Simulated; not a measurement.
# Photoemission of a SiC sheet with a substitutional Ni in every 18 sites, part 2 of 3

Wanted: the XPS lines and the band structure of a SiC sheet with a substitutional Ni in every 18 sites.

DFT, PBEsol, plane-wave PAW, default files, scalar-relativistic (the session's first sound run).

So far, gap on the path (eV): step 2 (the plain sheet) 2.51.

In doubt: the core-hole state may not be the lowest (step 5), which bears on core levels.

### Step 4. Bands, DOS and potential (continued)

Sums over each group's atoms; a table of it gives point samples, which can step over narrow peaks. Table of DOS of the group by E, zero at the Fermi level; 7 of 10 lines; values in states/eV:

```csv
E (eV),next shell: C 2p,far: Si 3p,centre: Ni 3d,centre: Si 3p,far: C 2p,next shell: C 2s,far: Si 3s
-15,0,0,0,5.6e-6,0,9.9e-5,1.1e-4
-14,0.100,0.308,8.9e-4,0.168,0.0302,1.09,1.13
-13,0.164,0.728,0.00220,0.207,0.0720,1.42,0.697
-12,0.194,1.21,0.00298,0.330,0.0585,1.93,0.538
-11,0.00760,0.199,1.4e-4,0.0934,7.8e-4,0.454,0.0129
-10,0,0,0,0,0,0,0
-9,1.24,0.150,0.00323,0.0916,0.360,0.0316,0.731
-8,2.35,0.536,0.0464,0.258,0.718,0.256,1.31
-7,1.26,0.419,0.0311,0.237,0.307,0.271,0.358
-6,2.06,0.995,0.0923,0.672,0.890,0.406,0.426
-5,1.78,0.915,0.0861,0.380,0.690,0.125,0.196
-4,4.86,2.60,0.693,1.59,1.60,0.146,0.223
-3,4.62,1.97,3.44,1.60,1.81,0.0508,0.0612
-2,3.19,1.13,3.58,0.346,0.991,0.0291,0.00716
-1,1.25,0.0602,0.0342,0.0380,0.0236,0.00446,6.6e-4
0,0.377,0.176,0.489,0.785,0.0691,0.0736,0.0417
1,0.0970,0.0734,0.0984,0.259,0.0123,0.0183,0.00686
2,0.901,4.10,0.102,1.69,0.256,0.0657,0.0801
3,0.834,1.72,0.0511,0.915,0.226,0.561,1.06
4,1.23,2.28,0.0515,0.961,0.496,0.872,1.15
```

This run's widths, added to any smearing of the DOS itself: Gaussian 0.15 eV, Lorentzian 0.1 eV. Table of intensity by binding energy, zero at the Fermi level; values in % of the maximum within 13 eV:

| binding energy (eV) | 21.2 eV | 60 eV | 100 eV | 1486.7 eV | 8047.8 eV |
| --- | --- | --- | --- | --- | --- |
| -1 | 0.434 | 0.328 | 0.285 | 0.342 | 0.391 |
| 0 | 4.91 | 5.04 | 4.58 | 7.23 | 12.9 |
| 1 | 17.8 | 6.45 | 4.01 | 3.22 | 2.61 |
| 2 | 61.3 | 63.2 | 60.4 | 59.4 | 23.5 |
| 3 | 86.6 | 70.7 | 63.6 | 64.1 | 36.6 |
| 4 | 80.9 | 35.8 | 24.6 | 27.8 | 36.2 |
| 5 | 32.7 | 12.2 | 7.33 | 10.5 | 20.4 |
| 6 | 36.6 | 14.4 | 8.72 | 17.2 | 42.6 |
| 7 | 20.9 | 8.55 | 5.17 | 13.9 | 39.4 |
| 8 | 38.6 | 14.9 | 8.68 | 30.2 | 95.6 |
| 9 | 19.3 | 7.36 | 4.18 | 18.6 | 65.3 |
| 10 | 0.531 | 0.362 | 0.253 | 0.710 | 1.83 |
| 11 | 1.35 | 2.67 | 2.10 | 5.37 | 9.87 |
| 12 | - | 13.0 | 10.1 | 30.3 | 66.6 |
| 13 | - | 9.58 | 7.41 | 26.1 | 65.7 |
| 14 | - | 8.12 | 6.37 | 26.4 | 72.8 |
| 15 | - | 0.338 | 0.265 | 1.03 | 2.79 |
| 16 | - | 0.106 | 0.0820 | 0.264 | 0.668 |

Maxima picked by a test of local sharpness, so broad peaks and shoulders can be missing; peaks within 0.45 eV of a curve's cut are left out. Valence peaks, by row, the first 40 of 57 rows:

```
photon energy (eV)  binding energy (eV)  height (% of the maximum within 13 eV)  main shell  its share (%)
              21.2                 8.85                                    26.5        C 2p          93.68
              21.2                 8.15                                   40.99        C 2p          93.31
              21.2                  6.8                                   30.24        C 2p          90.58
              21.2                  5.9                                   42.15        C 2p          92.27
              21.2                  5.3                                   40.05        C 2p          93.52
              21.2                  3.7                                     100        C 2p          91.92
              21.2                 2.95                                   86.94        C 2p          85.75
              21.2                  2.4                                   73.06        C 2p          74.99
              21.2                 1.65                                   66.64        C 2p          93.59
              21.2                  0.3                                   12.01        C 2p          74.99
                60                14.25                                   9.484        C 2s          66.56
                60                13.35                                   11.16        C 2s          63.51
                60                 12.7                                   11.96        C 2s          64.64
                60                 11.7                                   20.69        C 2s          72.14
                60                 8.85                                   10.06        C 2p          61.07
                60                  8.1                                   15.46        C 2p          60.94
                60                  6.8                                   12.46        C 2p          54.39
                60                  5.9                                   16.63        C 2p          57.81
                60                  5.3                                   15.23        C 2p          60.81
                60                  3.6                                   52.73       Ni 3d             46
                60                  2.4                                     100       Ni 3d          83.56
                60                 0.35                                   12.72       Ni 3d           57.5
               100                14.25                                   7.492        C 2s          66.11
               100                13.35                                   8.652        C 2s          64.22
               100                 12.7                                   9.249        C 2s          65.55
               100                 11.7                                   16.24        C 2s          72.11
               100                  8.1                                   8.898        C 2p          42.09
               100                  6.8                                   7.582        C 2p          35.53
               100                  5.9                                   10.07        C 2p          37.97
               100                  5.3                                   9.156        C 2p          40.21
               100                  2.4                                     100       Ni 3d          92.16
               100                 0.35                                    11.6       Ni 3d          69.58
              1487                14.25                                   32.76       Si 3s          59.06
              1487                13.35                                   32.27       Si 3s          50.09
              1487                 12.7                                   31.22        C 2s             49
              1487                 11.7                                   46.76        C 2s          63.27
              1487                 8.85                                   24.91       Si 3s          86.25
              1487                  8.1                                   31.32       Si 3s          82.19
              1487                  6.8                                   19.82       Si 3s          60.76
              1487                  5.9                                   19.43       Si 3s          47.67
```

From the Fermi level. The planar mean, electrostatic potential by z:

| z (Å) | planar mean, electrostatic potential (eV) |
| --- | --- |
| 0.0 | 4.12 |
| 0.5 | 4.18 |
| 1.0 | 4.25 |
| 1.5 | 4.25 |
| 2.0 | 4.25 |
| 2.5 | 4.25 |
| 3.0 | 4.25 |
| 3.5 | 4.25 |
| 4.0 | 4.24 |
| 4.5 | 4.20 |
| 5.0 | 4.05 |
| 5.5 | 3.35 |
| 6.0 | 0.504 |
| 6.5 | -10.4 |
| 7.0 | -19.5 |
| 7.5 | -9.48 |
| 8.0 | -1.36 |
| 8.5 | 1.38 |
| 9.0 | 3.06 |
| 9.5 | 3.83 |
| 10.0 | 4.00 |
| 10.5 | 4.05 |
| 11.0 | 4.06 |
| 11.5 | 4.07 |
| 12.0 | 4.07 |
| 12.5 | 4.07 |
| 13.0 | 4.07 |
| 13.5 | 4.07 |
| 14.0 | 4.07 |

The intensity has structure finer than the step of the table below, so its rows give means over 1 eV, whole bins alone (the curve runs from -16.4 to 1.43 eV). Peaks (eV: height): Ni L-alpha -2.5: 99.6; Si K-beta -11.7: 45.2, -3.8: 99.9; Si K-beta, E along x -11.7: 68.2, -3.8: 83.6; Si K-beta, E along y -11.8: 66.5, -3.8: 85.4, -0.4: 21.7; Si K-beta, E along z -3.5: 133.

Shapes are the site's partial DOS without matrix elements, which overweights lines from ligand s bands. Intensity against emission energy less the core level's binding energy, zero at the Fermi level; means over each step; 7 of 10 lines; values in % of the unpolarised maximum:

```
emission energy less the core level's binding energy (eV)  Ni L-alpha  Si K-beta  Si K-beta, E along x  Si K-beta, E along y  Si K-beta, E along z  Si L2,3    C K
                                                      -15       0.108       2.73                  3.90                  3.88                 0.426     5.02  0.149
                                                      -14       0.144       12.6                  18.3                  18.5                 0.917     57.8   1.69
                                                      -13       0.199       25.3                  37.5                  37.5                  1.03     50.1   3.38
                                                      -12       0.254       38.5                  57.6                  57.1                 0.951     37.5   3.41
                                                      -11       0.263       17.7                  26.5                  25.7                 0.780     4.85  0.713
                                                      -10       0.329       4.01                  5.55                  5.60                 0.882    0.222  0.550
                                                       -9       0.574       9.67                  13.3                  14.3                  1.44     44.0   16.5
                                                       -8        1.28       19.3                  27.6                  28.1                  2.26     78.4   35.4
                                                       -7        1.66       19.9                  27.8                  28.1                  3.80     34.2   22.5
                                                       -6        3.00       33.0                  45.0                  45.4                  8.55     21.8   29.1
                                                       -5        6.07       51.0                  54.0                  55.4                  43.5     16.6   41.7
                                                       -4        23.3       92.3                  75.7                  78.3                   123     13.7   82.8
                                                       -3        71.3       77.9                  54.3                  53.3                   126     4.92   74.5
                                                       -2        67.6       41.6                  14.7                  14.0                  96.2    0.997   60.0
                                                       -1        13.0       17.6                  6.39                  9.31                  37.1     2.97   24.5
                                                        0        6.35       14.2                  6.87                  13.1                  21.5     9.13   4.67
```

The spectra weight each projected shell by its atomic cross section (Dirac–Hartree–Slater) and angular factor, for unpolarised light with the analyser at 54.7° from the beam. Broadening, on top of any smearing of the DOS itself: a Gaussian of 0.15 eV and a Lorentzian of 0.1 eV plus 0 times the binding energy (full widths), Fermi edge at 300 K. Each atom is damped by exp[−depth/(λ cos θ)], θ = 60° from the normal, λ from the universal curve. Curves are cut 10 eV under the photon energy, above any shell that the free atom's threshold puts out of reach, or at the lower edge of the window: 11.2 eV at 21.2 eV, 16.4 eV at 60 eV, 16.4 eV at 100 eV, 16.4 eV at 1486.7 eV and 16.4 eV at 8047.8 eV. A star in tables and legends marks shells that hold the states left over by the projection (1.3 % of the filled ones), a stand-in for orbitals that the files don't project on. Dipole terms alone, which is rough above 3 keV; no background, satellites or final-state effects.

How the area divides among the shells (%):

```
shell  21.2 eV  60 eV  100 eV  1486.7 eV  8047.8 eV
Ni 4s      0.0    0.1     0.1        1.5        6.2
Ni 3d      6.2   43.5    59.4       39.0        7.6
Si 3s      0.8    4.6     4.7       29.3       62.5
Si 3p      2.5    8.8     9.2       10.1        4.5
 C 2s      1.1   11.2    10.8       17.7       18.1
 C 2p     89.3   31.8    15.6        1.8        0.4
```

Cross sections used, in Mb an electron:

| shell | 21.2 eV | 60 eV | 100 eV | 1486.7 eV | 8047.8 eV |
| --- | --- | --- | --- | --- | --- |
| Ni 4s | 0.034 | 0.043 | 0.026 | 3.6e-4 | 9.4e-6 |
| Ni 3d | 0.56 | 1.1 | 0.81 | 6.8e-4 | 8.4e-7 |
| Si 3s | 0.13 | 0.15 | 0.076 | 5.3e-4 | 7.1e-6 |
| Si 3p | 0.15 | 0.13 | 0.070 | 8.8e-5 | 2.4e-7 |
| C 2s | 0.58 | 0.38 | 0.18 | 3.1e-4 | 2.0e-6 |
| C 2p | 2.7 | 0.33 | 0.079 | 9.8e-6 | 1.2e-8 |

The largest force component on a free atom is 0.020 eV/Å, so the atoms are at rest for these settings too. At the Fermi level the DOS is 2.12 states/eV a cell, and on the broadened curves Si 3p holds 34 % of the total there.

### Step 5. Core holes

XPS shifts tell sites apart. Each chosen atom gets a core hole in a self-consistent pass of its own.

Contents of input.yaml:

```yaml
crystal:
  lattice:
    - [9.285, 0.0, 0.0]
    - [-4.6425, 8.0410458741, 0.0]
    - [0.0, 0.0, 14.6284496723]
  atoms:
    - { symbol: Ni_h, position: [0.5526341882, 0.7724126896, 0.5712479141], spin: 1.0 }
    - { symbol: Si, position: [0.7763551909, 0.2197349402, 0.4796569202] }
    - { symbol: C, position: [0.889406557, 0.110393392, 0.4808587936] }
    - { symbol: C, position: [0.556294301, 0.4463485725, 0.4715442963] }
    - { symbol: Si, position: [0.1099134885, 0.5560829922, 0.4731080698] }
    - { symbol: C, position: [0.8914790096, 0.7779254067, 0.4719336343] }
    - { symbol: Si, position: [0.1118420889, 0.8908316786, 0.4676651958] }
    - { symbol: C_h, position: [0.219344926, 0.7779764829, 0.4719854283] }
    - { symbol: Si, position: [0.7900512822, 0.8902335878, 0.5051846402], spin: 0.3 }
    - { symbol: Si, position: [0.7791080519, 0.5560279515, 0.4730196036] }
    - { symbol: Si_h, position: [0.4331650289, 0.8903267427, 0.5051015256], spin: 0.3 }
    - { symbol: Si_h, position: [0.4468879492, 0.5607672044, 0.4778374534], spin: 0.3 }
    - { symbol: C_h, position: [0.2230157812, 0.11311277, 0.4702108842] }
    - { symbol: Si, position: [0.4447932104, 0.2232641251, 0.4720837924] }
    - { symbol: C, position: [0.2230145486, 0.4463799763, 0.4717461178] }
    - { symbol: C, position: [0.5539470554, 0.1104374868, 0.4807063377] }
    - { symbol: C, position: [0.8876106804, 0.4422419132, 0.4713553223] }
    - { symbol: Si_h, position: [0.1114077107, 0.2232891485, 0.4722160425] }
magnetization:
  spin_polarized: true
kpoints:
  mp_grid: { grid: [6, 6, 1] }
scf:
  occupations: { method: fermi_dirac, width: 0.03 }
  n_extra_bands: 14
hamiltonian:
  xc: pbesol
  pseudopotentials: { kind: paw }
output:
  forces: true
  write_potential: true
  volumetric_format: []
  core_levels:
    shells: { C_h: "1s", Ni_h: "2p", Si_h: "2p" }
    counted_from: fermi_level
efield:
  axis: 3
  dipole_correction: true
```

On the command line:

```console
$ dft run input.yaml --threads 4 --pin off --max-ram 14336MiB --backend cpu --events-out ev --progress --plain --runs-dir out
```

It took 33 min on 4 threads of Arm Neoverse V1, shared host; peak memory 3.7 GiB.

Numbers from this step:

```yaml
gap_by_band_count: 0.09253 eV
```

Levels are total-energy differences with one electron taken from the core. The input sends the electron to the Fermi level, but the cell has a gap, so it lands in the lowest empty state and these are excitation energies. The hole's nearest image is 9.3 Å away.

```csv
atom,region,shell,level (eV),shift (eV),j lines (eV),doubts
Ni1,centre,2p,855.61,-,867.02 / 849.91,stability check not made
C8,next shell,1s,280.16,-0.38,-,stability check not made
Si11,centre,2p,99.13,-0.78,99.54 / 98.92,stability check not made
Si12,centre,2p,99.20,-0.71,99.61 / 99.00,"magnetization residual over threshold, negative dielectric reading"
C13,far,1s,280.54,+0.00,-,stability check not made
Si18,far,2p,99.91,+0.00,100.32 / 99.71,stability check not made
```

Levels of p, d and f shells are means over their two j lines, weighted by degeneracy; the splitting comes from the atom's own solve. Shifts count from the last listed atom of each element.

The C 1s lines of the listed atoms alone (other atoms of the cell aren't counted), as Gaussians 0.3 eV wide, no depth weighting. Table of intensity by C 1s level; read off at these points:

```csv
C 1s level (eV),intensity (%)
279.60,0.00722
279.70,0.162
279.80,1.97
279.90,13.0
280.00,46.4
280.10,89.8
280.16,100.0
280.20,96.2
280.30,69.4
280.40,70.2
280.50,96.8
280.54,100.0
280.60,88.6
280.70,44.9
280.80,12.3
280.90,1.84
281.00,0.148
281.10,0.00643
```

The Si 2p lines of the listed atoms alone (other atoms of the cell aren't counted), as Gaussians 0.8 eV wide, no depth weighting. Table of intensity by Si 2p level; read off at these points:

| Si 2p level (eV) | intensity (%) |
| --- | --- |
| 97.6 | 0.0295 |
| 97.8 | 0.256 |
| 98.0 | 1.57 |
| 98.2 | 6.88 |
| 98.4 | 21.4 |
| 98.6 | 47.7 |
| 98.8 | 77.5 |
| 99.0 | 95.9 |
| 99.2 | 100.0 |
| 99.4 | 99.5 |
| 99.6 | 96.1 |
| 99.8 | 82.7 |
| 100.0 | 61.1 |
| 100.2 | 41.4 |
| 100.4 | 27.4 |
| 100.6 | 16.4 |
| 100.8 | 7.90 |
| 101.0 | 2.82 |
| 101.2 | 0.725 |
| 101.4 | 0.132 |
| 101.6 | 0.0171 |
| 101.8 | 0.00157 |

The cell carries a net spin moment of 1.97 μB and an absolute one of 2.03 μB.

[end of part 2 of 3]

[Logs are printed without paths, hosts, clocks, repeated set-up lines and the standing remarks that a program may print on its own settings, such as how far it seeks lower states.]

[Hosts, paths, dates, database ids (printed as entryN), source tags and the programs' standing remarks are cut or masked in the printed files.]

[Maps of the electrostatic potential energy from the program leave out the sawtooth potential of an applied field or a dipole correction, so their vacuum need not be flat; work functions include it.]
